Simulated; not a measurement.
```
! title: Simulated STM of Ir(110)-(2x1)-Se, longbridge site
! method: plane-wave DFT, PBE, built-in PAW; Tersoff-Hamann images (and 3 further levels or steps)
! program: unnamed code
! settings of one run: cutoff 420 eV, 16×12×1 k-mesh, Fermi-Dirac occupations, smearing width 0.05 eV, surface Ir(110)-(2x1)-Se, longbridge site, biases (-0.1, -0.5, -1, 0.1, 0.5, 1) V, heights (3, 5) Å, PAW set soft 2
! cost: 6 runs, 6.7 min in all on 4 threads of Intel Xeon Platinum 8488C (Sapphire Rapids), shared host (the runs of this entry)
! notes: The program’s warnings: xc potential rough in thin density. Windows of 0.1 eV or less hold few states of the mesh, so their images are sensitive to sampling. The in-plane cell was held at the value typed in, not relaxed. Spin-orbit coupling is left out, which matters for the bands of elements this heavy.
! work function: 4.95 eV
! filled states, sample bias -0.1 V, setpoint the mean density at 3 Å: corrugation 0.95 Å, highest over Se
! filled states, sample bias -0.1 V, setpoint the mean density at 5 Å: corrugation 0.30 Å, highest over Se
! filled states, sample bias -0.5 V, setpoint the mean density at 3 Å: corrugation 1.1 Å, highest over Se
! filled states, sample bias -0.5 V, setpoint the mean density at 5 Å: corrugation 0.37 Å, highest over Se
! filled states, sample bias -1 V, setpoint the mean density at 3 Å: corrugation 1.1 Å, highest over Se
! filled states, sample bias -1 V, setpoint the mean density at 5 Å: corrugation 0.41 Å, highest over Se
! empty states, sample bias +0.1 V, setpoint the mean density at 3 Å: corrugation 0.83 Å, highest over Se
! empty states, sample bias +0.1 V, setpoint the mean density at 5 Å: corrugation 0.30 Å, highest over Se
! empty states, sample bias +0.5 V, setpoint the mean density at 3 Å: corrugation 0.77 Å, highest over Se
! empty states, sample bias +0.5 V, setpoint the mean density at 5 Å: corrugation 0.36 Å, highest over Se
! empty states, sample bias +1 V, setpoint the mean density at 3 Å: corrugation 0.78 Å, highest over Se
! empty states, sample bias +1 V, setpoint the mean density at 5 Å: corrugation 0.35 Å, highest over Se
CELL_PARAMETERS angstrom
3.84000 0.00000 0.00000
0.00000 5.43058 0.00000
0.00000 0.00000 24.27400
ATOMIC_POSITIONS crystal
Ir 0.00000 0.00000 0.35017
Ir 0.00000 0.50000 0.35017
Ir 0.50000 0.25000 0.40610
Ir 0.50000 0.75000 0.40610
Ir 0.00000 0.00000 0.46137
Ir 0.00000 0.50000 0.46052
Ir 0.50000 0.25046 0.51959
Ir 0.50000 0.74954 0.51959
Ir 0.00000 0.00000 0.57587
Ir 0.00000 0.50000 0.56912
Se 0.50000 0.00000 0.63965
```

[Logs are printed without paths, hosts, clocks, repeated set-up lines and the standing remarks that a program may print on its own settings, such as how far it seeks lower states.]

[Hosts, paths, dates, database ids (printed as entryN), source tags and the programs' standing remarks are cut or masked in the printed files.]
